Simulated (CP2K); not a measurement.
# Core excitations of 2-aminopyridine, part 2 of 3

Wanted: line positions and strengths at the C K edge of 2-aminopyridine.

CP2K 2026.2; core excitations of 2-aminopyridine by linear-response TDDFT with core-valence separation.

So far. Step 2 (Geometry): The optimisation converged. Bond lengths (Å): N1–C2 1.386, C2–C3 1.412, C2–N7 1.348, C3–C4 1.388, C4–C5 1.401, C5–C6 1.395, C6–N7 1.344, N–H 1.014 to 1.016, C–H 1.089 to 1.093.

**4. GW2X correction, C K edge**

Level of this step: core excitations by linear-response TDDFT with core-valence separation, all-electron GAPW, PBEh(45%), GW2X correction of the core level (CP2K).

Changed: GW2X switched on. The orbitals of the earlier run with this functional and basis are copied in, so most of the SCF is skipped.

Contents of run.inp:

```
&GLOBAL
  PROJECT mol
  RUN_TYPE ENERGY
  PRINT_LEVEL LOW
  PREFERRED_DIAG_LIBRARY SCALAPACK
&END GLOBAL
&FORCE_EVAL
  &DFT
    BASIS_SET_FILE_NAME EMSL_BASIS_SETS
    POTENTIAL_FILE_NAME POTENTIAL
    AUTO_BASIS RI_XAS MEDIUM
    CHARGE 0
    &MGRID
      CUTOFF 300
      REL_CUTOFF 50
      NGRIDS 5
    &END MGRID
    &QS
      METHOD GAPW
    &END QS
    &POISSON
      PERIODIC NONE
      PSOLVER WAVELET
    &END POISSON
    &SCF
      SCF_GUESS RESTART
      EPS_SCF 1.0E-07
      MAX_SCF 60
    &END SCF
    &XC
      &XC_FUNCTIONAL
        &HYB_GGA_XC_PBEH
          _BETA 0.45
        &END HYB_GGA_XC_PBEH
      &END XC_FUNCTIONAL
      &HF
        FRACTION 0.45
        &MEMORY
          MAX_MEMORY 4800
        &END MEMORY
      &END HF
    &END XC
    &XAS_TDP
      &DONOR_STATES
        DEFINE_EXCITED BY_INDEX
        ATOM_LIST 2 3 4 5 6
        STATE_TYPES 1s 1s 1s 1s 1s
        N_SEARCH 7
        LOCALIZE
      &END DONOR_STATES
      TAMM_DANCOFF T
      N_EXCITED 30
      GRID C 150 200
      &KERNEL
        RI_REGION 3
        &XC_FUNCTIONAL
          &HYB_GGA_XC_PBEH
            _BETA 0.45
          &END HYB_GGA_XC_PBEH
        &END XC_FUNCTIONAL
        &EXACT_EXCHANGE
          FRACTION 0.45
        &END EXACT_EXCHANGE
      &END KERNEL
      &GW2X
      &END GW2X
    &END XAS_TDP
    &LOCALIZE
    &END LOCALIZE
  &END DFT
  &SUBSYS
    &CELL
      ABC 14 14 14
      PERIODIC NONE
    &END CELL
    &TOPOLOGY
      &CENTER_COORDINATES
      &END CENTER_COORDINATES
    &END TOPOLOGY
    &COORD
      N     2.306245   -0.232383    0.218770
      C     0.930165   -0.154187    0.074935
      C     0.241935    1.072519    0.201561
      C    -1.142885    1.065755    0.102124
      C    -1.813863   -0.146202   -0.109435
      C    -1.042189   -1.302907   -0.219069
      N     0.299395   -1.325653   -0.139388
      H     2.702253   -1.105015   -0.118901
      H     2.844985    0.595256   -0.009659
      H     0.790370    1.998330    0.378419
      H    -1.698464    1.999788    0.192393
      H    -2.898633   -0.192561   -0.186930
      H    -1.519314   -2.272740   -0.384818
    &END COORD
    &KIND N
      BASIS_SET aug-cc-pVDZ
      POTENTIAL ALL
    &END KIND
    &KIND C
      BASIS_SET aug-cc-pVDZ
      POTENTIAL ALL
    &END KIND
    &KIND H
      BASIS_SET aug-cc-pVDZ
      POTENTIAL ALL
    &END KIND
  &END SUBSYS
&END FORCE_EVAL
```

Launch:

```sh
> OMP_NUM_THREADS=2 cp2k.psmp -i run.inp -o run.out
```

Numbers of over 12 decimals in the logs are rounded to 6 here.

The log of the run:

```text
 [... SCF ...]
 Total energy:                                              -303.361560
 [...]
  # Start of calculations for donor state of type 1s for atom   4 of kind C
    The following localized MO(s) have been associated with the donor state(s)
    based on the overlap with the components of a minimal STO basis:
                                             Spin   MO index     overlap(sum)
                                                1          5          0.97974
    The next best overlap for spin 1 is 0.00000 for MO with index    1
    Mulliken population analysis retricted to the associated MO(s) yields:
                                                  Spin  MO index     charge
                                                     1         5      0.978
    - GW2X correction for donor MO with spin  1 and MO index    5:
                             iteration                convergence (eV)
                                     1                       11.138247
                                     2                        2.091886
                                     3                        0.028702
                                     4                        0.000005
      Final GW2X shift for this donor MO (eV):   5.846420
    Calculations done:
    First singlet XAS excitation energy (eV):                287.074537
    Ionization potentials for XPS (GW2X):                    292.358011
  # Start of calculations for donor state of type 1s for atom   5 of kind C
    The following localized MO(s) have been associated with the donor state(s)
    based on the overlap with the components of a minimal STO basis:
                                             Spin   MO index     overlap(sum)
                                                1          7          0.98008
    The next best overlap for spin 1 is 0.00000 for MO with index    1
    Mulliken population analysis retricted to the associated MO(s) yields:
                                                  Spin  MO index     charge
                                                     1         7      0.979
    - GW2X correction for donor MO with spin  1 and MO index    7:
                             iteration                convergence (eV)
[...]
Final GW2X shift for this donor MO (eV):   5.693941
    Calculations done:
    First singlet XAS excitation energy (eV):                287.461536
    Ionization potentials for XPS (GW2X):                    291.578303
  # Computing the RI 3-center Exchange integrals for batch    2(/   3) of 1 atoms of kind: C
  # Start of calculations for donor state of type 1s for atom   6 of kind C
    The following localized MO(s) have been associated with the donor state(s)
    based on the overlap with the components of a minimal STO basis:
                                             Spin   MO index     overlap(sum)
[...]
The next best overlap for spin 1 is 0.00000 for MO with index    1
    Mulliken population analysis retricted to the associated MO(s) yields:
                                                  Spin  MO index     charge
[...]
- GW2X correction for donor MO with spin  1 and MO index    4:
                             iteration                convergence (eV)
[...]
Final GW2X shift for this donor MO (eV):   5.760367
    Calculations done:
    First singlet XAS excitation energy (eV):                287.457754
    Ionization potentials for XPS (GW2X):                    292.660397
  # Computing the RI 3-center Exchange integrals for batch    3(/   3) of 2 atoms of kind: C
  # Start of calculations for donor state of type 1s for atom   2 of kind C
    The following localized MO(s) have been associated with the donor state(s)
    based on the overlap with the components of a minimal STO basis:
                                             Spin   MO index     overlap(sum)
[...]
The next best overlap for spin 1 is 0.00000 for MO with index    1
    Mulliken population analysis retricted to the associated MO(s) yields:
                                                  Spin  MO index     charge
[...]
- GW2X correction for donor MO with spin  1 and MO index    3:
                             iteration                convergence (eV)
[...]
Final GW2X shift for this donor MO (eV):   5.726305
    Calculations done:
    First singlet XAS excitation energy (eV):                288.766528
    Ionization potentials for XPS (GW2X):                    293.760232
  # Start of calculations for donor state of type 1s for atom   3 of kind C
    The following localized MO(s) have been associated with the donor state(s)
    based on the overlap with the components of a minimal STO basis:
                                             Spin   MO index     overlap(sum)
                                                1          6          0.97955
    The next best overlap for spin 1 is 0.00000 for MO with index    1
    Mulliken population analysis retricted to the associated MO(s) yields:
                                                  Spin  MO index     charge
                                                     1         6      0.978
    - GW2X correction for donor MO with spin  1 and MO index    6:
                             iteration                convergence (eV)
[...]
3                        0.033694
                                     4                        0.000007
      Final GW2X shift for this donor MO (eV):   5.643310
    Calculations done:
    First singlet XAS excitation energy (eV):                287.148884
    Ionization potentials for XPS (GW2X):                    291.727369
  !===========================================================================!
  !     End of TDDFPT driven X-rays absorption spectroscopy calculations      !
  !===========================================================================!
 ENERGY| Total FORCE_EVAL ( QS ) energy [hartree]           -301.760472
```

The job ended after 50 s (2 threads of Arm Neoverse V2, shared host; peak memory 2.8 GiB).

The closing ENERGY line (-301.760 Ha) differs from the SCF total energy (-303.362 Ha); it is printed after the GW2X step and isn't used here.

Against PBEh(45%) in aug-cc-pVDZ, the leading lines move by +5.73 eV (C2, to 288.77), +5.64 eV (C3, to 287.15), +5.84 eV (C4, to 287.07), +5.69 eV (C5, to 287.46) and +5.76 eV (C6, to 287.46).

```tsv
atom	GW2X shift (eV)	core ionisation energy (eV)	leading line (eV)	term value (eV)
C2	5.73	293.76	288.77	4.99
C3	5.64	291.73	287.15	4.58
C4	5.85	292.36	287.07	5.29
C5	5.69	291.58	287.46	4.12
C6	5.76	292.66	287.46	5.20
```

**5. Another basis, C K edge**

Changed: basis from aug-cc-pVDZ to aug-pc-1.

Contents of run.inp:

```
&GLOBAL
  PROJECT mol
  RUN_TYPE ENERGY
  PRINT_LEVEL LOW
  PREFERRED_DIAG_LIBRARY SCALAPACK
&END GLOBAL
&FORCE_EVAL
  &DFT
    BASIS_SET_FILE_NAME EMSL_BASIS_SETS
    POTENTIAL_FILE_NAME POTENTIAL
    AUTO_BASIS RI_XAS MEDIUM
    CHARGE 0
    &MGRID
      CUTOFF 300
      REL_CUTOFF 50
      NGRIDS 5
    &END MGRID
    &QS
      METHOD GAPW
    &END QS
    &POISSON
      PERIODIC NONE
      PSOLVER WAVELET
    &END POISSON
    &SCF
      SCF_GUESS ATOMIC
      EPS_SCF 1.0E-07
      MAX_SCF 60
    &END SCF
    &XC
      &XC_FUNCTIONAL
        &HYB_GGA_XC_PBEH
          _BETA 0.45
        &END HYB_GGA_XC_PBEH
      &END XC_FUNCTIONAL
      &HF
        FRACTION 0.45
        &MEMORY
          MAX_MEMORY 4800
        &END MEMORY
      &END HF
    &END XC
    &XAS_TDP
      &DONOR_STATES
        DEFINE_EXCITED BY_INDEX
        ATOM_LIST 2 3 4 5 6
        STATE_TYPES 1s 1s 1s 1s 1s
        N_SEARCH 7
        LOCALIZE
      &END DONOR_STATES
      TAMM_DANCOFF T
      N_EXCITED 30
      GRID C 150 200
      &KERNEL
        RI_REGION 3
        &XC_FUNCTIONAL
          &HYB_GGA_XC_PBEH
            _BETA 0.45
          &END HYB_GGA_XC_PBEH
        &END XC_FUNCTIONAL
        &EXACT_EXCHANGE
          FRACTION 0.45
        &END EXACT_EXCHANGE
      &END KERNEL
    &END XAS_TDP
    &LOCALIZE
    &END LOCALIZE
  &END DFT
  &SUBSYS
    &CELL
      ABC 14 14 14
      PERIODIC NONE
    &END CELL
    &TOPOLOGY
      &CENTER_COORDINATES
      &END CENTER_COORDINATES
    &END TOPOLOGY
    &COORD
      N     2.306245   -0.232383    0.218770
      C     0.930165   -0.154187    0.074935
      C     0.241935    1.072519    0.201561
      C    -1.142885    1.065755    0.102124
      C    -1.813863   -0.146202   -0.109435
      C    -1.042189   -1.302907   -0.219069
      N     0.299395   -1.325653   -0.139388
      H     2.702253   -1.105015   -0.118901
      H     2.844985    0.595256   -0.009659
      H     0.790370    1.998330    0.378419
      H    -1.698464    1.999788    0.192393
      H    -2.898633   -0.192561   -0.186930
      H    -1.519314   -2.272740   -0.384818
    &END COORD
    &KIND N
      BASIS_SET aug-pc-1
      POTENTIAL ALL
    &END KIND
    &KIND C
      BASIS_SET aug-pc-1
      POTENTIAL ALL
    &END KIND
    &KIND H
      BASIS_SET aug-pc-1
      POTENTIAL ALL
    &END KIND
  &END SUBSYS
&END FORCE_EVAL
```

The log of the run:

```text
 [... SCF ...]
 Total energy:                                              -303.273855
 [...]
  # Start of calculations for donor state of type 1s for atom   4 of kind C
    The following localized MO(s) have been associated with the donor state(s)
    based on the overlap with the components of a minimal STO basis:
                                             Spin   MO index     overlap(sum)
                                                1          5          0.98699
[...]
Mulliken population analysis retricted to the associated MO(s) yields:
                                                  Spin  MO index     charge
                                                     1         6      0.988
    Calculations done:
    First singlet XAS excitation energy (eV):                281.270444
  !===========================================================================!
  !     End of TDDFPT driven X-rays absorption spectroscopy calculations      !
  !===========================================================================!
 ENERGY| Total FORCE_EVAL ( QS ) energy [hartree]           -303.273855
```

It took 2 min on 2 threads; peak memory 2.6 GiB; 3.5 min of CPU time.

Against PBEh(45%) in aug-cc-pVDZ, the leading lines move by -0.24 eV (C2, to 282.80), -0.24 eV (C3, to 281.27), -0.26 eV (C4, to 280.97), -0.26 eV (C5, to 281.51) and -0.26 eV (C6, to 281.44); the strength of C2's goes from 0.0652 to 0.0687.

```tsv
atom	energy (eV)	states	strength, one atom
C2 (bonded to C and 2 N)	282.80	1	0.0687
	286.76	1	0.0021
	287.48	1	0.0015
	288.31	1	0.0017
C3 (bonded to 2 C and H)	281.27	1	0.0443
	283.06	1	0.0027
	283.79	1	0.0111
	284.94	1	0.0039
C4 (bonded to 2 C and H)	280.97	1	0.0583
	284.25	1	0.0114
	285.81	1	0.0028
	286.10	1	0.0033
C5 (bonded to 2 C and H)	281.51	1	0.0511
	283.74	1	0.0100
	284.62	1	0.0017
	285.24	1	0.0024
C6 (bonded to C, N and H)	281.44	1	0.0598
	284.90	1	0.0109
	285.62	1	0.0020
	286.27	1	0.0017
```

(Continued in part 3 of 3.)

[Banner, clock and machine lines of the logs are left out without a mark of their own.]

[Logs are printed without paths, hosts, clocks, repeated set-up lines and the standing remarks that a program may print on its own settings, such as how far it seeks lower states.]

[Hosts, paths, dates, database ids (printed as entryN), source tags and the programs' standing remarks are cut or masked in the printed files.]
